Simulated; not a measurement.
# Photoemission of amorphous In2O3, part 2 of 2

How wide do site differences make the core lines of amorphous In2O3? Spin–orbit coupling is left out of the bands throughout.

DFT, LDA, plane-wave PAW, scalar-relativistic; PAW set soft_1.

So far. Step 5 (Dynamics at 300 K): Beyond half the shortest lattice vector, 3.8 Å, g(r) counts periodic images.

### Step 6. Relaxing the atoms

The quenched cell is relaxed to a local minimum.

input.yaml

```yaml
crystal:
  lattice:
    - [7.5607904869, 0.0, 0.0]
    - [0.0, 7.5607904869, 0.0]
    - [0.0, 0.0, 7.5607904869]
  atoms:
    - { symbol: In, position: [0.8862461397, 0.9687408867, 0.6061209398] }
    - { symbol: In, position: [0.6077316389, 0.3413736932, 0.4347131185] }
    - { symbol: In, position: [0.348189094, 1.0812378432, 0.6220701655] }
    - { symbol: In, position: [0.8410662, 0.6369190115, 0.2281131518] }
    - { symbol: In, position: [1.0374331608, 1.2534084347, 0.3066284371] }
    - { symbol: In, position: [0.2015943743, 0.5921038846, 0.5464482179] }
    - { symbol: In, position: [0.5136153792, 0.7802280832, -0.1331792301] }
    - { symbol: In, position: [1.1144450995, 0.9435378427, 1.0348009162] }
[... 18 atom lines left out ...]
    - { symbol: O, position: [1.0633396298, 0.2221915886, 0.0320482782] }
    - { symbol: O, position: [0.1166670529, 0.9863714977, 0.7567842355] }
    - { symbol: O, position: [0.2372083083, 1.0588983309, 0.3715249084] }
    - { symbol: O, position: [0.7700167301, 1.3041510423, 0.2286787619] }
kpoints:
  mp_grid: { grid: [2, 2, 2] }
scf:
  occupations: { method: fermi_dirac, width: 0.03 }
  n_extra_bands: 23
hamiltonian:
  xc: lda
  pseudopotentials: { kind: paw, paw: { folder: soft_1 }, xc_functional: pbe }
output:
  forces: true
relax:
  f_tol: 0.05
  max_steps: 60
```

Run with:

```
dft run input.yaml --threads 8 --pin off --max-ram 23552MiB --backend cpu --events-out ev --progress --plain --runs-dir out
```

Run time: 58 s. Hardware: 8 threads of INTEL XEON PLATINUM 8581C at 2.10GHz (Emerald Rapids), shared host; peak memory 2.5 GiB; 7.1 min of CPU time.

Relaxation path (22 of 23):

| step | energy less that of the first step (eV) | largest force component (eV/Å) |
| --- | --- | --- |
| 1 | 0.0000 | 1.9496 |
| 2 | -0.9201 | 0.7376 |
| 3 | -1.2112 | 0.3640 |
| 4 | -1.2465 | 0.2262 |
| 5 | -1.2793 | 0.0960 |
| 6 | -1.2899 | 0.0870 |
| 7 | -1.2993 | 0.1330 |
| 8 | -1.3484 | 0.2716 |
| 9 | -1.4731 | 0.4175 |
| 10 | -1.5819 | 0.8233 |
| 11 | -1.7188 | 0.3293 |
| 13 | -1.9430 | 0.3312 |
| 14 | -1.9660 | 0.2918 |
| 15 | -1.9944 | 0.1976 |
| 16 | -2.0148 | 0.1255 |
| 17 | -2.0073 | 0.2647 |
| 18 | -2.0314 | 0.0463 |
| 19 | -2.0332 | 0.1415 |
| 20 | -1.9881 | 0.5198 |
| 21 | -2.0405 | 0.0966 |
| 22 | -2.0441 | 0.0459 |
| 23 | -2.0441 | 0.0458 |

Relaxation steps 17, 20 were tried and not accepted.

The atoms that moved most (Å):

| atom | dx | dy | dz | length |
| --- | --- | --- | --- | --- |
| O25 | -0.326 | -0.145 | -0.794 | 0.870 |
| O18 | 0.558 | 0.659 | 0.045 | 0.865 |
| O27 | 0.711 | 0.083 | 0.383 | 0.812 |
| In11 | 0.249 | 0.556 | 0.430 | 0.746 |
| O24 | 0.077 | 0.544 | -0.305 | 0.628 |
| In7 | -0.060 | -0.523 | 0.260 | 0.587 |
| O29 | -0.189 | -0.462 | 0.187 | 0.533 |
| In12 | -0.454 | -0.204 | 0.083 | 0.505 |

Final coordinates:

```cif
data_structure
_symmetry_space_group_name_H-M 'P 1'
_symmetry_Int_Tables_number 1
_cell_length_a 7.5608
_cell_length_b 7.5608
_cell_length_c 7.5608
_cell_angle_alpha 90.000
_cell_angle_beta 90.000
_cell_angle_gamma 90.000
_cell_volume 432.22
loop_
_atom_site_label
_atom_site_type_symbol
_atom_site_fract_x
_atom_site_fract_y
_atom_site_fract_z
_atom_site_occupancy
In1 In 0.86149 0.97434 0.62613 1
In2 In 0.58305 0.32924 0.40153 1
In3 In 0.33762 0.07545 0.65353 1
In4 In 0.85110 0.65076 0.24293 1
In5 In 0.08771 0.25620 0.33808 1
In6 In 0.19425 0.60513 0.54404 1
In7 In 0.50572 0.71104 0.90121 1
In8 In 0.14910 0.96499 0.05517 1
In9 In 0.46614 0.84728 0.36721 1
In10 In 0.86657 0.56386 0.77187 1
In11 In 0.31652 0.40846 0.95647 1
In12 In 0.67259 0.08102 0.03361 1
O13 O 0.59685 0.60686 0.34034 1
O14 O 0.93227 0.23786 0.57333 1
O15 O 0.09328 0.53492 0.29591 1
O16 O 0.59862 0.05208 0.49390 1
O17 O 0.12288 0.49998 0.78365 1
O18 O 0.43070 0.90224 0.09619 1
O19 O 0.78718 0.35728 0.59702 1
O20 O 0.70327 0.89892 0.83321 1
O21 O 0.91782 0.71987 0.54709 1
O22 O 0.90111 0.90738 0.15685 1
O23 O 0.39252 0.77171 0.63289 1
O24 O 0.47359 0.19988 0.86320 1
O25 O 0.32559 0.33698 0.50247 1
O26 O 0.73344 0.56987 0.99616 1
O27 O 0.15735 0.23311 0.08273 1
O28 O 0.10803 0.98159 0.78380 1
O29 O 0.21224 0.99782 0.39627 1
O30 O 0.76397 0.26120 0.21092 1
```

Numbers from this step:

* free energy: -75472.8535 eV
* Fermi energy: 8.507 eV
* gap by band count: 0.8333 eV

The relaxation ends 68 meV an atom lower, with a largest force component of 0.046 eV/Å.

### Step 7. Valence states

The base run gives the projected DOS, from which the spectra are built.

input.yaml

```yaml
crystal:
  lattice:
    - [7.5607904869, 0.0, 0.0]
    - [0.0, 7.5607904869, 0.0]
    - [0.0, 0.0, 7.5607904869]
  atoms:
    - { symbol: In, position: [0.8614946031, 0.974344995, 0.6261321123] }
    - { symbol: In, position: [0.583052193, 0.3292370737, 0.4015286264] }
    - { symbol: In, position: [0.3376187485, 1.0754493465, 0.6535302539] }
    - { symbol: In, position: [0.8511040872, 0.650761995, 0.2429299565] }
    - { symbol: In, position: [1.0877111479, 1.2562032947, 0.3380758333] }
    - { symbol: In, position: [0.1942538714, 0.6051331401, 0.5440357035] }
    - { symbol: In, position: [0.505723644, 0.7110424604, -0.0987863716] }
    - { symbol: In, position: [1.1491033386, 0.9649947658, 1.0551680633] }
[... 18 atom lines left out ...]
    - { symbol: O, position: [1.1573450642, 0.2331050775, 0.0827299487] }
    - { symbol: O, position: [0.1080312542, 0.9815926791, 0.7838041755] }
    - { symbol: O, position: [0.2122448231, 0.9978249409, 0.3962748657] }
    - { symbol: O, position: [0.7639706305, 1.2612027021, 0.2109208288] }
kpoints:
  mp_grid: { grid: [2, 2, 2] }
scf:
  occupations: { method: fermi_dirac, width: 0.03 }
  n_extra_bands: 23
hamiltonian:
  xc: lda
  pseudopotentials: { kind: paw, paw: { folder: soft_1 }, xc_functional: pbe }
output:
  forces: true
  stress: true
  dos:
    projected:
      site_lists:
        In: [0, 1, 2, 3, 4, 5, 6, 7, 8, 9, 10, 11]
        O: [12, 13, 14, 15, 16, 17, 18, 19, 20, 21, 22, 23, 24, 25, 26, 27, 28, 29]
    de: 0.05
    e_range: [-30, 12]
    method: { smearing: { sigma: 0.15, scheme: gaussian } }
  write_density: true
  write_potential: true
  elf: true
  volumetric_format: npy
```

It took 5.8 s on 8 threads; peak memory 2.4 GiB.

A gap read on the k-mesh alone can miss the band edges.

Numbers from this step:

- pressure: -3.003 GPa
- gap on the k-mesh: 0.8333 eV
- zero of energy: valence-band maximum
- share of occupied states in no projected shell: 0.0031 of the occupied states in the window

The DOS has structure finer than the step of the table below, so its rows give means over 2 eV, whole bins alone (the curve runs from -24.5 to 6.55 eV). Peaks (eV: height): total -18.0: 27.8, -13.4: 141, -1.5: 27.8; O 2p -13.6: 3.17, -7.7: 4.97, -1.4: 26.2, 3.9: 3.48; In 4d -13.4: 137; In 5p -18.0: 3.51, 4.7: 3.89, 5.8: 6.18, 6.3: 6.00; In 5s -6.1: 3.27, 2.8: 2.58, 4.2: 3.70, 5.7: 1.91.

The DOS by E, zero at the valence-band maximum; means over each step; values in states/eV/cell:

| E (eV) | total | O 2p | In 4d | In 5p | In 5s | O 2s |
| --- | --- | --- | --- | --- | --- | --- |
| -22 | 1.000 | 0.107 | 0.0141 | 0.0908 | 0.0208 | 0.765 |
| -20 | 0 | 0 | 0 | 0 | 0 | 0 |
| -18 | 14.7 | 0.0600 | 1.79 | 1.76 | 0.626 | 10.4 |
| -16 | 2.29 | 0.0985 | 0.321 | 0.222 | 0.0452 | 1.60 |
| -14 | 46.4 | 0.939 | 44.9 | 0.177 | 0.0738 | 0.297 |
| -12 | 13.6 | 0.190 | 11.7 | 0.241 | 0.0885 | 1.36 |
| -10 | 0 | 0 | 0 | 0 | 0 | 0 |
| -8 | 1.39 | 0.989 | 0.0425 | 0.106 | 0.190 | 0.0566 |
| -6 | 9.79 | 6.11 | 0.219 | 0.686 | 2.41 | 0.327 |
| -4 | 15.7 | 11.8 | 0.326 | 2.25 | 0.858 | 0.372 |
| -2 | 24.1 | 21.6 | 0.502 | 1.29 | 0.258 | 0.254 |
| 0 | 3.21 | 2.55 | 0.0392 | 0.256 | 0.256 | 0.0715 |
| 2 | 4.29 | 1.43 | 0.0228 | 1.04 | 1.18 | 0.508 |
| 4 | 8.57 | 2.53 | 0.0324 | 2.38 | 2.75 | 0.580 |

This run's widths, added to any smearing of the DOS itself: Gaussian 0.35 eV, Lorentzian 0.05 eV plus 0.03 an eV of depth. Table of intensity by binding energy, zero at the valence-band maximum; values in % of the maximum within 13 eV:

| binding energy (eV) | 21.2 eV | 60 eV | 1486.7 eV | 5414.7 eV |
| --- | --- | --- | --- | --- |
| -1 | 0.624 | 0.165 | 0.0965 | 0.110 |
| 0 | 7.82 | 1.20 | 0.508 | 1.18 |
| 1 | 70.1 | 9.86 | 1.37 | 1.36 |
| 2 | 87.7 | 12.7 | 2.25 | 2.49 |
| 3 | 72.5 | 10.5 | 2.26 | 3.13 |
| 4 | 49.9 | 7.32 | 1.97 | 3.37 |
| 5 | 27.4 | 4.33 | 1.70 | 3.75 |
| 6 | 27.8 | 4.51 | 2.08 | 5.25 |
| 7 | 13.7 | 2.47 | 1.18 | 2.44 |
| 8 | 4.27 | 1.21 | 0.783 | 1.02 |
| 9 | 0.583 | 0.940 | 0.893 | 0.942 |
| 10 | 0.307 | 1.53 | 1.52 | 1.55 |
| 11 | 0.200 | 3.39 | 3.40 | 3.45 |
| 12 | - | 19.8 | 20.2 | 20.5 |
| 13 | - | 104 | 104 | 104 |
| 14 | - | 52.0 | 51.7 | 51.5 |
| 15 | - | 5.97 | 6.07 | 6.18 |
| 16 | - | 3.42 | 3.96 | 4.53 |
| 17 | - | 5.55 | 8.08 | 10.5 |
| 18 | - | 6.81 | 10.4 | 14.2 |
| 19 | - | 1.42 | 2.03 | 2.70 |
| 20 | - | 0.588 | 0.740 | 0.906 |
| 21 | - | 0.395 | 0.480 | 0.575 |
| 22 | - | 0.459 | 0.632 | 0.830 |
| 23 | - | 0.386 | 0.538 | 0.712 |
| 24 | - | 0.190 | 0.225 | 0.266 |

Maxima picked by a test of local sharpness, so broad peaks and shoulders can be missing; peaks within 0.45 eV of a curve's cut are left out. Valence peaks, by row:

| photon energy (eV) | binding energy (eV) | height (% of the maximum within 13 eV) | main shell | its share (%) |
| --- | --- | --- | --- | --- |
| 21.2 | 7.627 | 9.533 | O 2p | 98.44 |
| 21.2 | 5.677 | 29.44 | O 2p | 98.34 |
| 21.2 | 2.727 | 77.34 | O 2p | 98.47 |
| 21.2 | 1.477 | 100 | O 2p | 99.61 |
| 21.2 | 0.1268 | 9.357 | O 2p | 95.92 |
| 60 | 17.73 | 7.569 | In 4d | 60.32 |
| 60 | 13.38 | 142.7 | In 4d | 99.25 |
| 60 | 5.727 | 4.73 | O 2p | 81.04 |
| 60 | 1.527 | 14.29 | O 2p | 92.16 |
| 1487 | 17.73 | 11.45 | O 2s | 56.22 |
| 1487 | 13.38 | 142.1 | In 4d | 99.55 |
| 5415 | 17.78 | 15.37 | O 2s | 59.35 |
| 5415 | 13.38 | 141.6 | In 4d | 99.23 |
| 5415 | 5.877 | 5.338 | In 5s | 72.1 |

Shapes are the site's partial DOS without matrix elements, which overweights lines from ligand s bands. Intensity against emission energy less the core level's binding energy, zero at the valence-band maximum; read off at these points; values in % of the unpolarised maximum:

| emission energy less the core level's binding energy (eV) | O K | O K, E along x | O K, E along y | O K, E along z |
| --- | --- | --- | --- | --- |
| -24.0 | 0.0962 | 0.142 | 0.0994 | 0.0472 |
| -23.0 | 0.348 | 0.614 | 0.366 | 0.0635 |
| -22.0 | 0.374 | 0.656 | 0.393 | 0.0725 |
| -21.0 | 0.125 | 0.173 | 0.128 | 0.0737 |
| -20.0 | 0.112 | 0.131 | 0.113 | 0.0924 |
| -19.0 | 0.156 | 0.163 | 0.151 | 0.154 |
| -18.0 | 0.409 | 0.403 | 0.354 | 0.470 |
| -17.0 | 0.460 | 0.565 | 0.514 | 0.302 |
| -16.0 | 0.786 | 0.918 | 1.09 | 0.346 |
| -15.0 | 0.549 | 0.571 | 0.571 | 0.504 |
| -14.0 | 3.30 | 3.35 | 3.23 | 3.31 |
| -13.0 | 3.88 | 3.92 | 3.86 | 3.86 |
| -12.0 | 1.09 | 1.16 | 1.09 | 1.03 |
| -11.0 | 0.508 | 0.527 | 0.508 | 0.488 |
| -10.0 | 0.576 | 0.606 | 0.581 | 0.541 |
| -9.0 | 0.948 | 1.05 | 0.977 | 0.819 |
| -8.0 | 4.65 | 6.32 | 5.32 | 2.33 |
| -7.0 | 14.4 | 14.6 | 14.7 | 13.9 |
| -6.0 | 28.2 | 28.4 | 26.6 | 29.6 |
| -5.0 | 28.5 | 27.4 | 27.8 | 30.5 |
| -4.0 | 50.2 | 48.8 | 49.4 | 52.5 |
| -3.0 | 73.1 | 80.0 | 71.2 | 68.1 |
| -2.0 | 88.7 | 92.1 | 83.8 | 90.3 |
| -1.6 | 99.1 | 90.6 | 104 | 102 |
| -1.5 | 99.8 | 89.4 | 105 | 105 |
| -1.4 | 98.9 | 86.7 | 103 | 107 |
| -1.0 | 71.2 | 53.5 | 79.2 | 80.8 |
| 0.0 | 9.11 | 8.46 | 10.4 | 8.47 |
| 1.0 | 1.29 | 1.18 | 1.35 | 1.33 |

Sums over each group's atoms; left-over states aren't shared out by site. Site centres, by row:

| group | element | shell | occupied states | centre of occupied part (eV) | centre up to the window's top (eV) |
| --- | --- | --- | --- | --- | --- |
| In | In | 5s | 9.503 | -7.276 | -1.364 |
| In | In | 5p | 14.07 | -8.387 | -1.833 |
| In | In | 4d | 119.7 | -13.23 | -13.21 |
| O | O | 2s | 31.01 | -16.39 | -14.58 |
| O | O | 2p | 88.73 | -3.451 | -2.654 |

Shapes are the site's partial DOS without matrix elements, which overweights lines from ligand s bands. Emission peaks, by row:

| line | energy (eV) | height (%) |
| --- | --- | --- |
| O K | -13.53 | 6.689 |
| O K | -7.627 | 10.17 |
| O K | -5.677 | 29.97 |
| O K | -2.677 | 78.08 |
| O K | -1.477 | 100 |
| O K | -0.1768 | 11.18 |
| O K, E along x | -13.53 | 6.73 |
| O K, E along x | -7.627 | 14.23 |
| O K, E along x | -5.927 | 28.74 |
| O K, E along x | -2.777 | 82.83 |
| O K, E along x | -1.927 | 92.77 |
| O K, E along x | -0.1268 | 10.12 |
| O K, E along y | -13.53 | 6.681 |
| O K, E along y | -7.627 | 11.87 |
| O K, E along y | -5.627 | 31.11 |
| O K, E along y | -2.727 | 77.7 |
| O K, E along y | -1.527 | 105.6 |
| O K, E along y | -0.1768 | 12.57 |
| O K, E along z | -13.53 | 6.656 |
| O K, E along z | -5.677 | 31 |
| O K, E along z | -1.327 | 107.7 |

The spectra weight each projected shell by its atomic cross section (Dirac–Hartree–Slater) and angular factor, for unpolarised light with the analyser at 54.7° from the beam. Broadening, on top of any smearing of the DOS itself: a Gaussian of 0.35 eV and a Lorentzian of 0.05 eV plus 0.03 times the binding energy (full widths), Fermi edge at 300 K. Curves are cut 10 eV under the photon energy, above any shell that the free atom's threshold puts out of reach, or at the lower edge of the window: 11.2 eV at 21.2 eV, 24.5 eV at 60 eV, 24.5 eV at 1486.7 eV and 24.5 eV at 5414.7 eV. Dipole terms alone, which is rough above 3 keV; no background, satellites or final-state effects.

Share of each shell in the spectrum's area (%), by photon energy:

| shell | 21.2 eV | 60 eV | 1486.7 eV | 5414.7 eV |
| --- | --- | --- | --- | --- |
| In 5s | 0.0 | 0.1 | 1.1 | 5.0 |
| In 5p | 1.4 | 0.1 | 0.8 | 2.4 |
| In 4d | 0.0 | 79.3 | 89.7 | 82.8 |
| O 2s | 0.0 | 2.8 | 7.0 | 9.2 |
| O 2p | 98.6 | 17.7 | 1.4 | 0.5 |

The largest force component on a free atom is 0.046 eV/Å, a little over the usual target of 0.03 eV/Å.

### Step 8. Z+1 stand-in on atom 13

System of this step: In12O17F. The cell holds 30 atoms: 12 In, 1 F and 17 O. Its edges and angles: a = 7.561 Å, b = 7.561 Å, c = 7.561 Å, α = 90.0°, β = 90.0°, γ = 90.0°.

An atom with a screened core hole acts much like the next element, so total energies with that element on different sites give core-level shifts.

input.yaml: that of step 7 with these lines changed.

```diff
@@ -18,3 +18,3 @@
     - { symbol: In, position: [0.672593437, 0.0810158086, 0.0336054215] }
-    - { symbol: O, position: [0.5968503981, 0.6068631549, 0.3403358796] }
+    - { symbol: F, position: [0.5968503981, 0.6068631549, 0.3403358796] }
     - { symbol: O, position: [0.9322734872, 0.2378591861, 0.573327181] }
@@ -40,3 +40,3 @@
   occupations: { method: fermi_dirac, width: 0.03 }
-  n_extra_bands: 23
+  n_extra_bands: 25
 hamiltonian:
@@ -47,13 +47 @@
   stress: true
-  dos:
-    projected:
-      site_lists:
-        In: [0, 1, 2, 3, 4, 5, 6, 7, 8, 9, 10, 11]
-        O: [12, 13, 14, 15, 16, 17, 18, 19, 20, 21, 22, 23, 24, 25, 26, 27, 28, 29]
-    de: 0.05
-    e_range: [-30, 12]
-    method: { smearing: { sigma: 0.15, scheme: gaussian } }
-  write_density: true
-  write_potential: true
-  elf: true
-  volumetric_format: npy
```

Elapsed: 4.8 s, on 8 threads; peak memory 2.4 GiB; 34 s of CPU time.

This run has no spin polarisation although its electron count is odd.

This step gave:

```
free energy             : -75711.3181 eV
energy at zero smearing : -75711.3171 eV
smearing term TS        : 0.001960 eV
Fermi energy            : 9.267 eV
pressure                : -1.184 GPa
```

Forces of up to 2.21 eV/Å remain, so this geometry is not at rest at this level.

### Step 9. Z+1 stand-in on atom 14

System of this step: In12O17F. The cell holds 30 atoms: 12 In, 17 O and 1 F. Its edges and angles: a = 7.561 Å, b = 7.561 Å, c = 7.561 Å, α = 90.0°, β = 90.0°, γ = 90.0°.

The same swap on atom 14.

input.yaml: that of step 8 with these lines changed.

```diff
@@ -18,4 +18,4 @@
     - { symbol: In, position: [0.672593437, 0.0810158086, 0.0336054215] }
-    - { symbol: F, position: [0.5968503981, 0.6068631549, 0.3403358796] }
-    - { symbol: O, position: [0.9322734872, 0.2378591861, 0.573327181] }
+    - { symbol: O, position: [0.5968503981, 0.6068631549, 0.3403358796] }
+    - { symbol: F, position: [0.9322734872, 0.2378591861, 0.573327181] }
     - { symbol: O, position: [0.0932825122, 0.5349176901, 0.2959098303] }
```

The job ended after 5.9 s (8 threads; peak memory 2.5 GiB).

This step gave:

| Quantity | Value |
| --- | --- |
| free energy | -75709.2999 eV |
| energy at zero smearing | -75709.2845 eV |
| smearing term TS | 0.03082 eV |
| Fermi energy | 8.916 eV |
| pressure | -0.6494 GPa |

The run ends at a pressure of -0.65 GPa, with forces up to 7.8 eV/Å.

### Step 10. Z+1 stand-in on atom 15

System of this step: In12O17F. The cell holds 30 atoms: 12 In, 17 O and 1 F. Its edges and angles: a = 7.561 Å, b = 7.561 Å, c = 7.561 Å, α = 90.0°, β = 90.0°, γ = 90.0°.

The same swap on atom 15.

input.yaml: that of step 9 with these lines changed.

```diff
@@ -19,4 +19,4 @@
     - { symbol: O, position: [0.5968503981, 0.6068631549, 0.3403358796] }
-    - { symbol: F, position: [0.9322734872, 0.2378591861, 0.573327181] }
-    - { symbol: O, position: [0.0932825122, 0.5349176901, 0.2959098303] }
+    - { symbol: O, position: [0.9322734872, 0.2378591861, 0.573327181] }
+    - { symbol: F, position: [0.0932825122, 0.5349176901, 0.2959098303] }
     - { symbol: O, position: [0.5986185512, 1.0520764383, 0.4939036416] }
```

Elapsed: 4.7 s, on 8 threads; peak memory 2.4 GiB.

This step gave:

```yaml
free_energy: -75711.2277 eV
energy_at_zero_smearing: -75711.2274 eV
smearing_term_ts: 6.66e-4 eV
fermi_energy: 9.255 eV
pressure: -1.238 GPa
```

The run ends at a pressure of -1.24 GPa, with forces up to 2.2 eV/Å.

### Step 11. Shifts from the Z+1 runs

An atom with a screened core hole acts like the next element, so the difference of two such total energies is the shift between the two sites; positive is more bound. Shifts count from the last listed atom of each element.

| atom | region | replaced by | shell meant | free energy (eV) | shift (eV) |
| --- | --- | --- | --- | --- | --- |
| O13 | - | F | 1s | -75711.318 | -0.09 |
| O14 | - | F | 1s | -75709.300 | +1.93 |
| O15 | - | F | 1s | -75711.228 | +0.00 |

The stand-in's nearest image is 7.6 Å away. The method gives no absolute levels and the same shift for every shell of an atom.

### Step 12. What came out

* strongest listed peak within 13 eV of the zero, at 21.2 eV: 1.5 eV binding, mostly O 2p
* spread of the O level over the listed sites: 2.02 eV

In words: Over the listed sites the core levels spread as follows: O 2.02 eV. Among the sites run, the most bound O 1s level is that of O14, bonded to 2 In and 1 O; the least bound, 2.02 eV shallower, that of O13, bonded to 3 In. That is the order that electronegative neighbours give as a rule, though screening of the hole enters too. At 21.2 eV the valence spectrum has its highest listed peaks within 10.8 eV at 1.5 eV (O 2p), 2.7 eV (O 2p) and 5.7 eV (O 2p). The shell named is the one with most of the intensity, cross sections included, not always the one with most states there. Semilocal functionals put filled localised shells such as In 4d too near the top of the filled states. The spectra rest on a 2×2×2 mesh, so closely spaced maxima can be ripples of the mesh. Spin–orbit coupling is left out, which matters for the heavy atoms here. The dynamics last under a picosecond in a cell of a few dozen atoms, so the model holds more coordination defects than a real glass, and only a few sites got holes. The relaxed model holds 1 O–O bond under 1.6 Å, peroxide defects that a slower quench would remove.

[Logs are printed without paths, hosts, clocks, repeated set-up lines and the standing remarks that a program may print on its own settings, such as how far it seeks lower states.]

[Hosts, paths, dates, database ids (printed as entryN), source tags and the programs' standing remarks are cut or masked in the printed files.]

[Maps of the electrostatic potential energy from the program leave out the sawtooth potential of an applied field or a dipole correction, so their vacuum need not be flat; work functions include it.]
